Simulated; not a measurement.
# MnSe (Fm-3m): electron–phonon coupling and resistivity

How good a conductor is MnSe (Fm-3m) when only phonons scatter, and how much computing does the answer need?

Program: an electronic-structure code. Level of theory: DFT PBEsol, scalar-relativistic, plane waves, PAW. Results are calculated unless marked as measured.

## (1) Set-up

Symmetry: Fm-3m, No. 225, cubic system. The conventional cell has a = 5.440 Å, b = 5.440 Å, c = 5.440 Å, α = 90.00°, β = 90.00°, γ = 90.00°. Nearest to Mn lie 6 Se at 2.72 Å. Nearest to Se lie 6 Mn at 2.72 Å. Farther neighbours and most contacts between anions are not listed.

Coordinates:

```cif
data_structure
_symmetry_space_group_name_H-M 'Fm-3m'
_symmetry_Int_Tables_number 225
_cell_length_a 5.4400
_cell_length_b 5.4400
_cell_length_c 5.4400
_cell_angle_alpha 90.000
_cell_angle_beta 90.000
_cell_angle_gamma 90.000
_cell_volume 160.99
loop_
_atom_site_label
_atom_site_type_symbol
_atom_site_symmetry_multiplicity
_atom_site_Wyckoff_symbol
_atom_site_fract_x
_atom_site_fract_y
_atom_site_fract_z
_atom_site_occupancy
Mn1 Mn 4 a 0.00000 0.00000 0.00000 1
Se1 Se 4 b 0.50000 0.00000 0.00000 1
```

## (2) Relaxation

Lattice constant and positions set the bands and the force constants, so the cell is relaxed first.

Input file input.yaml:

```yaml
crystal:
  lattice:
    - [0.0, 2.72, 2.72]
    - [2.72, 0.0, 2.72]
    - [2.72, 2.72, 0.0]
  atoms:
    - { symbol: Mn, position: [0.0, 0.0, 0.0], spin: 4.62 }
    - { symbol: Se, position: [0.5, 0.5, 0.5] }
kpoints:
  mp_grid: { grid: [10, 10, 10] }
hamiltonian:
  xc: pbesol
scf:
  occupations: { method: gaussian, width: 0.1 }
output:
  forces: true
  stress: true
  eigenvalues: true
  populations: true
magnetization:
  spin_polarized: true
relax:
  adjacent_minimum: "off"
  f_tol: 0.005
  max_steps: 80
  cell: { stress_tol: 0.05 }
```

The run is started by

```
> dft run input.yaml --threads 4 --pin off --max-ram 10240MiB --backend cpu --events-out ev --progress --plain --runs-dir out
```

Numbers of over 12 decimals in the logs are rounded to 6 here.

What it wrote:

```text
Engine: dft, aarch64-unknown-linux-gnu
Pseudopotentials: kind: paw
Pseudopotential: Mn, paw, valence charge 15, recommended cutoff 420 eV (normal), Mn.paw
Pseudopotential: Se, paw, valence charge 16, recommended cutoff 420 eV (normal), Se.paw
Functional definition: PBEsol
  exchange = pbesol_x
  correlation = pbesol_c
Crystal: 2 atoms, lattice volume = 40.247 Å³
Basis set: ecut = 420 eV, 749 PW (Γ), exchange–correlation on 54×54×54 points (8 copies of the dense FFT grid, shifted against one another)
Bands: 22, of which v1, the nominal top of the filled ones, is band 16 counted from 1 (15 counted from 0)
Symmetry: 48 space group operations
Space group: Fm-3m (ITA 225), of the structure as read, at distance tolerance 3.4e-5 Å
Magnetic group: BNS 225.116 (UNI 1618), of the structure as read, at distance tolerance 3.4e-5 Å
k-points: 47 of 1000
Non-local potential: Mn, projectors of the file, l = 0: 3, l = 1: 2, l = 2: 3, l = 3: 1
Non-local potential: Se, projectors of the file, l = 0: 2, l = 1: 2, l = 2: 3, l = 3: 1
PAW form: soft (Blöchl's): semilocal exchange-correlation on the pseudo side does not see the compensation charge
PAW frozen core: Mn, regenerated for the run's functional, and the local potential with it (the file was generated under x = pbe(κ = 0.804, μ = 0.219515), c = pbe(β = 0.066725))
PAW frozen core: Se, regenerated for the run's functional, and the local potential with it (the file was generated under x = pbe(κ = 0.804, μ = 0.219515), c = pbe(β = 0.066725))
PAW one-centre angular grid: Mn, 590 points (default); XC on 64 Gauss nodes
PAW one-centre angular grid: Se, 590 points (default); XC on 64 Gauss nodes
Initial density: superposition of atomic densities (chi_scale 0.1, normalization cell, long waves kept (reshape's long-wave potential 0.00 eV rms))
Starting moments: Σ|m| = 4.62 μB on 1 of 2 sites
Initial wavefunctions: pseudopotential atomic-orbital guess
Functional: x = pbesol(κ = 0.804, μ = 0.123457), c = pbesol(β = 0.046)
SCF iter   1: F=—  HF=-9294.147842 eV  |F-HF|=—  |Δ(HF+E_count)|=         —  Δρ=7.03e-2 (↑7.03e-2 ↓6.78e-2)  dr2=8.10e0  dr2_m=1.81e-2  M=4.359 μB ∫|m|=4.362 μB  β_m=0.30  ethr=3.10e-3  ⟨swp⟩=5.0  Hψ=8306  notcnv=0
Mixer restart at iter 1: flushing history
preconditioner: auto → Kerker (q_TF=auto, 2.612 Å⁻¹)  [metal: Δε(μ)=0.009 eV  Ē_g=9.204 eV  σ=0.100 eV  W_gap=0.05  n_scr=14 (ndim 8)  ℏωp=21.1 eV  f_vac=0.000  D(μ)=2.28/eV (n_scr^D=14)]
spin=Collinear: Kerker preconditioning applied to the charge; magnetization (m = ρ↑ − ρ↓) channel mixes plain (no charge-response kernel on spin).
SCF iter   2: F=—  HF=-9293.673738 eV  |F-HF|=—  |Δ(HF+E_count)|=   4.74e-1  Δρ=3.23e-2 (↑2.85e-2 ↓3.23e-2)  dr2=2.03e0  dr2_m=3.28e-3  M=4.511 μB ∫|m|=4.515 μB  β_m=0.40  ethr=3.10e-3  ⟨swp⟩=3.0  Hψ=4992  notcnv=0  defer=115
SCF iter   3: F=—  HF=-9293.457085 eV  |F-HF|=—  |Δ(HF+E_count)|=   2.17e-1  Δρ=1.21e-2 (↑1.03e-2 ↓1.21e-2)  dr2=2.69e-1  dr2_m=4.16e-3  M=4.593 μB ∫|m|=4.598 μB  β_m=0.62  ethr=3.10e-3  ⟨swp⟩=2.6  Hψ=3426  notcnv=0  defer=117
SCF iter   4: F=—  HF=-9293.341550 eV  |F-HF|=—  |Δ(HF+E_count)|=         —  Δρ=9.04e-3 (↑4.29e-3 ↓9.04e-3)  dr2=3.72e-2  dr2_m=4.82e-3  M=4.717 μB ∫|m|=4.723 μB  β_m=0.62  ethr=8.69e-4  ⟨swp⟩=3.0  Hψ=3909  notcnv=0  defer=127
Mixer restart at iter 4: flushing history
SCF iter   5: F=—  HF=-9293.358427 eV  |F-HF|=—  |Δ(HF+E_count)|=   1.69e-2  Δρ=3.99e-3 (↑2.69e-3 ↓3.99e-3)  dr2=3.55e-3  dr2_m=3.42e-3  M=4.727 μB ∫|m|=4.732 μB  β_m=0.79  ethr=1.20e-4  ⟨swp⟩=2.5  Hψ=3207  notcnv=0  defer=129
SCF iter   6: F=—  HF=-9293.360235 eV  |F-HF|=—  |Δ(HF+E_count)|=   1.81e-3  Δρ=1.72e-3 (↑1.69e-3 ↓1.72e-3)  dr2=4.18e-3  dr2_m=1.60e-5  M=4.731 μB ∫|m|=4.736 μB  β_m=0.73  ethr=1.15e-5  ⟨swp⟩=2.2  Hψ=3276  notcnv=0  defer=128
SCF iter   7: F=—  HF=-9293.359199 eV  |F-HF|=—  |Δ(HF+E_count)|=   1.04e-3  Δρ=5.23e-4 (↑4.86e-4 ↓5.23e-4)  dr2=1.62e-4  dr2_m=6.76e-6  M=4.729 μB ∫|m|=4.734 μB  β_m=0.86  ethr=1.15e-5  ⟨swp⟩=2.0  Hψ=3512  notcnv=0  defer=128
SCF iter   8: F=—  HF=-9293.359372 eV  |F-HF|=—  |Δ(HF+E_count)|=   1.74e-4  Δρ=9.78e-5 (↑8.58e-5 ↓9.78e-5)  dr2=1.52e-5  dr2_m=5.60e-8  M=4.727 μB ∫|m|=4.732 μB  β_m=0.93  ethr=5.23e-7  ⟨swp⟩=2.2  Hψ=3419  notcnv=0  defer=128
SCF iter   9: F=—  HF=-9293.359378 eV  |F-HF|=—  |Δ(HF+E_count)|=   5.93e-6  Δρ=2.30e-5 (↑2.23e-5 ↓2.30e-5)  dr2=1.10e-6  dr2_m=2.26e-9  M=4.727 μB ∫|m|=4.732 μB  β_m=0.83  ethr=4.91e-8  ⟨swp⟩=2.0  Hψ=3196  notcnv=0  defer=128
SCF iter  10: F=—  HF=-9293.359378 eV  |F-HF|=—  |Δ(HF+E_count)|=   3.42e-7  Δρ=1.76e-5 (↑1.76e-5 ↓9.25e-6)  dr2=8.13e-8  dr2_m=4.17e-8  M=4.727 μB ∫|m|=4.732 μB  β_m=0.85  ethr=3.56e-9  ⟨swp⟩=2.0  Hψ=3282  notcnv=0  defer=128
SCF iter  11: F=-9293.359378 eV  HF=-9293.359378 eV  |F-HF|=6.62e-10  |Δ(HF+E_count)|=   3.36e-8  Δρ=2.05e-6 (↑1.80e-6 ↓2.05e-6)  dr2=6.03e-9  dr2_m=1.04e-10  M=4.727 μB ∫|m|=4.732 μB  ethr=2.62e-10  ⟨swp⟩=5.4  Hψ=8830  notcnv=0
SCF 1 converged in 11 iterations: F = -9293.359378 eV  dr2 = 6.03e-9
  greatest PAW one-centre occupation: 1.003 electrons in one spin orbital (limit 2), on the Mn atom at site 0 (counted from 0), in its partial waves of l = 1
relax step   1: F+E_penalty+E_count = -9293.35937803 eV  Δ(F+E_penalty+E_count) = +0.000e0 eV  max|allowed force component| = 5.588e-31 eV/Å  Δτ_max = 0.0000 Å  P = -4.972 GPa  Ω = 40.247 Å³  (11 SCF iters, dr2 threshold 1.00e-7 eV, accepted)
Crystal: 2 atoms, lattice volume = 36.668 Å³
Basis set: ecut = 420 eV, 725 PW (Γ), exchange–correlation on 54×54×54 points (8 copies of the dense FFT grid, shifted against one another)
Initial density: handed on by an earlier stage of this run
Starting moments: Σ|m| = 4.62 μB on 1 of 2 sites; this step starts from the density that it was given
Initial wavefunctions: those handed on with the density
iter 1 solved again at ethr=2.23e-4 eV; its pass at ethr=3.10e-3 eV (dr2=6.92e-2 eV) is discarded
SCF iter   1: F=—  HF=-9293.430080 eV  |F-HF|=—  |Δ(HF+E_count)|=         —  Δρ=1.77e-2 (↑1.19e-2 ↓1.77e-2)  dr2=6.89e-2  dr2_m=6.67e-2  M=4.410 μB ∫|m|=4.413 μB  β_m=0.30  ethr=2.23e-4  ⟨swp⟩=1.0  Hψ=11017  notcnv=0
preconditioner: auto → Kerker (q_TF=auto, 2.653 Å⁻¹)  [metal: Δε(μ)=0.006 eV  Ē_g=9.647 eV  σ=0.100 eV  W_gap=0.03  n_scr=14 (ndim 8)  ℏωp=22.1 eV  f_vac=0.000  D(μ)=1.66/eV (n_scr^D=14)]
spin=Collinear: Kerker preconditioning applied to the charge; magnetization (m = ρ↑ − ρ↓) channel mixes plain (no charge-response kernel on spin).
[...]
SCF iter   6: F=—  HF=-9293.432233 eV  |F-HF|=—  |Δ(HF+E_count)|=   2.12e-6  Δρ=3.26e-5 (↑3.26e-5 ↓2.01e-5)  dr2=3.81e-7  dr2_m=1.18e-7  M=4.257 μB ∫|m|=4.263 μB  β_m=0.82  ethr=1.64e-8  ⟨swp⟩=2.0  Hψ=3276  notcnv=0
SCF iter   7: F=—  HF=-9293.432233 eV  |F-HF|=—  |Δ(HF+E_count)|=   1.75e-7  Δρ=1.53e-5 (↑1.19e-5 ↓1.53e-5)  dr2=2.15e-7  dr2_m=4.66e-9  M=4.257 μB ∫|m|=4.263 μB  β_m=0.84  ethr=1.23e-9  ⟨swp⟩=2.0  Hψ=3536  notcnv=0
SCF iter   8: F=-9293.432233 eV  HF=-9293.432233 eV  |F-HF|=5.25e-8  |Δ(HF+E_count)|=   1.66e-8  Δρ=8.86e-6 (↑6.39e-6 ↓8.86e-6)  dr2=8.42e-8  dr2_m=1.00e-9  M=4.257 μB ∫|m|=4.263 μB  ethr=6.45e-10  ⟨swp⟩=4.5  Hψ=7415  notcnv=0
SCF 3 converged in 8 iterations: F = -9293.432233 eV  dr2 = 8.42e-8
relax step   3: F+E_penalty+E_count = -9293.43223273 eV  Δ(F+E_penalty+E_count) = -5.305e-3 eV  max|allowed force component| = 7.396e-31 eV/Å  Δτ_max = 0.0000 Å  P = +0.159 GPa  Ω = 35.496 Å³  energy of the carried Pulay correction = +1.001e-3 eV  (8 SCF iters, dr2 threshold 2.00e-7 eV, accepted)
[...]
relax step   4: F+E_penalty+E_count = -9293.43224732 eV  Δ(F+E_penalty+E_count) = -1.459e-5 eV  max|allowed force component| = 5.916e-31 eV/Å  Δτ_max = 0.0000 Å  P = -0.046 GPa  Ω = 35.617 Å³  energy of the carried Pulay correction = +9.741e-4 eV  (7 SCF iters, dr2 threshold 6.31e-8 eV, accepted)
Basis set: ecut = 420 eV, 725 PW (Γ), exchange–correlation on 50×50×50 points (8 copies of the dense FFT grid, shifted against one another)
Initial wavefunctions: pseudopotential atomic-orbital guess (no wavefunctions were taken with the density)
iter 1 solved again at ethr=2.45e-8 eV; its pass at ethr=3.10e-3 eV (dr2=7.60e-6 eV) is discarded
SCF iter   1: F=—  HF=-9293.431216 eV  |F-HF|=—  |Δ(HF+E_count)|=         —  Δρ=1.23e-4 (↑6.38e-5 ↓1.23e-4)  dr2=5.92e-6  dr2_m=9.92e-7  M=4.268 μB ∫|m|=4.274 μB  β_m=0.65  ethr=2.45e-8  ⟨swp⟩=3.0  Hψ=14733  notcnv=0
preconditioner: auto → none  [metal: Δε(μ)=0.038 eV  Ē_g=9.810 eV  σ=0.100 eV  W_gap=0.21  n_scr=8 (ndim 8)  ℏωp=22.4 eV  f_vac=0.000  D(μ)=1.18/eV (n_scr^D=14)]
SCF iter   2: F=—  HF=-9293.431213 eV  |F-HF|=—  |Δ(HF+E_count)|=   2.40e-6  Δρ=4.96e-5 (↑3.75e-5 ↓4.96e-5)  dr2=1.83e-6  dr2_m=1.25e-7  M=4.268 μB ∫|m|=4.274 μB  β_m=0.47  ethr=1.91e-8  ⟨swp⟩=2.0  Hψ=3281  notcnv=0
SCF iter   3: F=—  HF=-9293.431215 eV  |F-HF|=—  |Δ(HF+E_count)|=   1.72e-6  Δρ=4.53e-5 (↑4.53e-5 ↓2.58e-5)  dr2=2.77e-7  dr2_m=2.88e-7  M=4.268 μB ∫|m|=4.274 μB  β_m=0.48  ethr=5.92e-9  ⟨swp⟩=2.2  Hψ=3472  notcnv=0
SCF iter   4: F=—  HF=-9293.431216 eV  |F-HF|=—  |Δ(HF+E_count)|=   5.88e-7  Δρ=2.22e-5 (↑1.96e-5 ↓2.22e-5)  dr2=3.38e-8  dr2_m=1.24e-7  M=4.268 μB ∫|m|=4.274 μB  β_m=0.74  ethr=8.94e-10  ⟨swp⟩=1.4  Hψ=2413  notcnv=0
SCF iter   5: F=—  HF=-9293.431216 eV  |F-HF|=—  |Δ(HF+E_count)|=   8.58e-7  Δρ=2.73e-5 (↑2.73e-5 ↓1.57e-5)  dr2=8.37e-8  dr2_m=1.34e-7  M=4.268 μB ∫|m|=4.274 μB  β_m=0.79  ethr=1.09e-10  ⟨swp⟩=2.0  Hψ=3554  notcnv=0
SCF iter   6: F=—  HF=-9293.431217 eV  |F-HF|=—  |Δ(HF+E_count)|=   2.81e-7  Δρ=7.66e-6 (↑7.66e-6 ↓1.94e-6)  dr2=2.10e-8  dr2_m=2.80e-9  M=4.267 μB ∫|m|=4.273 μB  β_m=0.80  ethr=1.09e-10  ⟨swp⟩=2.0  Hψ=3460  notcnv=0
SCF iter   7: F=—  HF=-9293.431217 eV  |F-HF|=—  |Δ(HF+E_count)|=   8.81e-9  Δρ=7.75e-7 (↑6.82e-7 ↓7.75e-7)  dr2=6.98e-10  dr2_m=2.96e-12  M=4.267 μB ∫|m|=4.273 μB  β_m=0.73  ethr=6.78e-11  ⟨swp⟩=2.1  Hψ=2784  notcnv=0
SCF iter   8: F=—  HF=-9293.431217 eV  |F-HF|=—  |Δ(HF+E_count)|=  5.40e-10  Δρ=9.51e-8 (↑8.71e-8 ↓9.51e-8)  dr2=1.02e-11  dr2_m=2.45e-13  M=4.267 μB ∫|m|=4.273 μB  β_m=0.86  ethr=2.25e-12  ⟨swp⟩=2.2  Hψ=3214  notcnv=0
SCF iter   9: F=-9293.431217 eV  HF=-9293.431217 eV  |F-HF|=5.46e-12  |Δ(HF+E_count)|=  2.00e-11  Δρ=6.07e-8 (↑2.10e-8 ↓6.07e-8)  dr2=2.43e-12  dr2_m=2.10e-13  M=4.267 μB ∫|m|=4.273 μB  ethr=1.00e-12  ⟨swp⟩=3.7  Hψ=7932  notcnv=0
SCF 5 converged in 9 iterations: F = -9293.431217 eV  dr2 = 2.43e-12
relax step   5: F+E_penalty+E_count = -9293.43121669 eV  Δ(F+E_penalty+E_count) = +1.031e-3 eV  max|allowed force component| = 9.368e-31 eV/Å  Δτ_max = 0.0000 Å  P = -0.044 GPa  Ω = 35.617 Å³  stress off target by 4.44e-2 GPa  SCF on the basis re-selected at this cell (its energy is not comparable with the rows above)  (9 SCF iters)
basis re-selected at this cell: Δ(F+E_penalty+E_count) = +1.031e-3 eV, ΔP = +0.002 GPa vs the last step (what re-selecting the basis moved, of the pressure what is left beyond the Pulay correction that the steps carried, after the strain that the cell walked since its last selection, with what the two solves' SCF thresholds leave and, on support functions, any second-order correction that the steps lacked; it is no measure of the basis error at this ecutwfc). The dense FFT grid was sized anew with the basis: this SCF ran on 25×25×25 points, the steps before it on 27×27×27, so part of this shift can come from that change (see relax.cell in the input reference). [rest of the remark cut]
SCF converged after 9 iterations
Magnetization: 4.2674 μB (17.6337 up, 13.3663 down)
Absolute magnetization: 4.2713 μB (∫|ρ↑−ρ↓|, with the PAW one-centre terms)
Spin contamination: 0.0532 ħ² per cell (⟨S²⟩ above its minimum at these occupations)
Per-site moments (μB) at R_I (Å): [(3.886267, 1.077204), (0.068307, 1.077204)]
Free energy (F): -9293.431217 eV
Harris-Foulkes:  -9293.431217 eV  (|F-HF|=5.46e-12)
Internal energy: -9293.425309 eV  (E = F + TS)
E sigma→0 (E₀):  -9293.428263 eV
Entropy (-TS):   -0.005907 eV (-2.954 meV/atom)
Fermi energy:    13.040862 eV
--- Per-component energies (eV) ---
  E_band       = -595.959653
  E_kinetic    = 421.619660
  E_local      = -4164.604838  (includes V_loc(G=0)·N_el)
  E_nonlocal   = -340.102999
  E_hartree    = 1908.952872
  E_xc         = -214.824984
  E_vxc        = -241.390854  (∫ρ·V_xc dr)
  E_paw        = -3144.459894  (= ΣΔE_a)
  E_vpaw       = -89.385823  (= ΣTr[D̂ρ^β])
  E_aug_tail   = -0.000605  (compensation charges beyond the density's cutoff)
  E_ewald      = -3761.182621
  E_core_change = 1.178101  (= ΣΔE_core)
  E_smearing   = -0.005907  (= −TS)
  E_closure    = -0.000000  (closes the sum)
  Σ components = -9293.431217   (vs F -9293.431217, Δ=0.00e0)
--- Forces (eV/Å), atoms counted from 1 ---
  atom   1  Mn    -0.00000000     0.00000000    -0.00000000
  atom   2  Se    -0.00000000    -0.00000000     0.00000000
  max |Σ_I F_I| component: 2.07e-30 eV/Å
--- Stress (GPa, compression-positive) ---
       -0.044363      -0.000000       0.000000
       -0.000000      -0.044363      -0.000000
        0.000000      -0.000000      -0.044363
  P = ⅓ Tr σ = -0.0444 GPa (-0.444 kbar)
--- Band table (eV; the first three rows and the last of 94) ---
  k-point 0 ↑: bands = [... 12 lower, 9.6619, 9.7584, 9.7584, 11.4518, 11.4518, 11.4518, 14.9057, 21.6549, ... 2 higher]
  k-point 1 ↑: bands = [... 12 lower, 9.4333, 9.7271, 9.7271, 10.8752, 11.8137, 11.8137, 15.6965, 20.5752, ... 2 higher]
  k-point 2 ↑: bands = [... 12 lower, 8.8985, 9.8548, 9.8548, 10.4726, 12.5021, 12.5021, 16.6417, 20.0294, ... 2 higher]
  k-point 46 ↓: bands = [... 12 lower, 8.6271, 13.3627, 13.8494, 13.9571, 14.2100, 14.2757, 18.1299, 20.4893, ... 2 higher]
--- Relaxed structure (4 steps of the walk, 4 accepted, 1 SCFs on fresh bases) ---
  F+E_penalty+E_count = -9293.43121669 eV   max|allowed force component| = 9.368e-31 eV/Å   (the final SCF, on the basis selected at the relaxed cell)
  cell:  # Å, volume = 35.6165 Å³
    - [0, 2.611403, 2.611403]
    - [2.611403, 0, 2.611403]
    - [2.611403, 2.611403, 0]
  atoms:
    - { symbol: Mn, position: [0, 0, 0] }
    - { symbol: Se, position: [0.5, 0.5, 0.5] }
--- Löwdin populations: 2 sites ---
  site symbol       q [e]    m [muB]
     0     Mn     14.1557     4.1054
     1     Se     16.6776     0.1396
  spilling = 0.005377 (of n_electrons = 31.000000)
```

The job ended after 6.7 s (4 threads of Arm Neoverse V2, shared host; peak memory 0.42 GiB).

Relaxation path:

```
step  energy less that of the first step (eV)  largest force component (eV/Å)  pressure (GPa)  volume (Å³)
   1                                   0.0000                          0.0000           -4.97        40.25
   2                                  -0.0676                          0.0000           -1.35        36.67
   3                                  -0.0729                          0.0000            0.16        35.50
   4                                  -0.0729                          0.0000           -0.05        35.62
  5*                                  -0.0718                          0.0000           -0.04        35.62
```

Relaxation steps marked * repeat the geometry before them on a plane-wave basis chosen anew for their cell, so energy and pressure can jump there.

The run keeps the 48 symmetry operations that it works with, so distortions that break them were not tested.

```
conventional cell, symmetrised  before  after   change
                         a (Å)   5.440  5.223   -4.0 %
                         b (Å)   5.440  5.223   -4.0 %
                         c (Å)   5.440  5.223   -4.0 %
              volume (Å³/atom)   20.12  17.81  -11.5 %
```

The relaxed structure:

```
Mn Se
1.0
     0.00000    2.61140    2.61140
     2.61140    0.00000    2.61140
     2.61140    2.61140    0.00000
Mn Se
1 1
Direct
  0.00000 0.00000 0.00000
  0.50000 0.50000 0.50000
```

Numbers from this step:

| Item | Value |
| --- | --- |
| magnetization | 4.267 μB |
| absolute magnetization | 4.271 μB |
| site moments | 3.886, 0.06831 μB |
| pressure | -0.04436 GPa |
| volume per atom | 17.81 Å³ |
| metallic on mesh | yes |
| gap on the k-mesh | 0 eV |

The largest force is now zero by symmetry and the largest stress component 0.044 GPa.

[end of part 1 of 6]

[Logs are printed without paths, hosts, clocks, repeated set-up lines and the standing remarks that a program may print on its own settings, such as how far it seeks lower states.]

[Hosts, paths, dates, database ids (printed as entryN), source tags and the programs' standing remarks are cut or masked in the printed files.]
